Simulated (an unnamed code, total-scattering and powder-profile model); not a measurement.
## A powder scan of BeCo3B

Simulated profile: kinematic lines, pseudo-Voigt shape with a Gaussian part from the instrument and a Lorentzian part 0.9λ/(D cos θ) + 4ε tan θ from the sample; no absorption or asymmetry.

Set-up: Cu Kα1 X-rays, λ = 1.5406 Å; 5° to 120° in steps of 0.013°; instrument width H² = U tan²θ + V tan θ + W with U = 0.0295, V = -0.00457, W = 0.00818 deg²; strongest peak 10000 counts, Poisson noise, background 2 % of it at low angle. The phase is pure BeCo3B. The structure is made up (other elements in a known structure type) and was relaxed with DFT (PBE) in that symmetry; it need not be stable. Peaks picked from the smoothed scan:

```
 2θ (°)  height  FWHM (°)
 23.951    52.7     0.163
 34.130    20.5     0.173
 42.127   100.0     0.190
 49.037    49.6     0.206
 55.282    12.2     0.222
 61.087     4.9     0.235
 71.879    19.8     0.268
 76.996     3.7     0.278
 81.993     1.4     0.324
 86.982    16.0     0.324
 91.884     5.1     0.359
 96.829     1.4     0.336
101.885     1.4     0.367
112.220     2.2     0.494
117.679     1.6     0.537
```

Picked widths are read at half the prominence, so those of peaks with close neighbours or at the end of the range are artefacts.

Q: What cell do the peaks give, and how far can it be trusted?

On cubic axes (1/d² = (h² + k² + l²)/a²) the peaks free of neighbours at other d are 23.951° = 100, 34.130° = 110, 42.127° = 111, 49.037° = 200, 55.282° = 210, 61.087° = 211, 71.879° = 220, 76.996° = 221+300, 81.993° = 310, 86.982° = 311, 91.884° = 222, 96.829° = 320, 101.885° = 321, 112.220° = 400, 117.679° = 410+322. Least squares on the picked positions gives a = 3.7122 Å, r.m.s. 0.0183° in 2θ.

The simulation used a = 3.7123 Å in Pm-3m, with crystallites of 100 nm and microstrain 0.0005; 15 lines above 0.2 % of the strongest lie in the range and 15 maxima were picked. The fitted edges miss the true ones by up to 0.0001 Å.

In the true structure no condition holds for general hkl: the lattice is primitive. The space group sets no further condition on zones or rows. Absences alone leave P23, Pm-3, P432, P-43m and Pm-3m; intensities must choose among them.

The run (unnamed code, cell relaxation, PBE, spin-polarised, BeCo3B, 5 atoms, k-mesh 8×8×8, cutoff 420 eV) took 19 s on 4 threads of Arm Neoverse V2, shared host.

[Logs are printed without paths, hosts, clocks, repeated set-up lines and the standing remarks that a program may print on its own settings, such as how far it seeks lower states.]

[A formula made up here can match a known compound.]
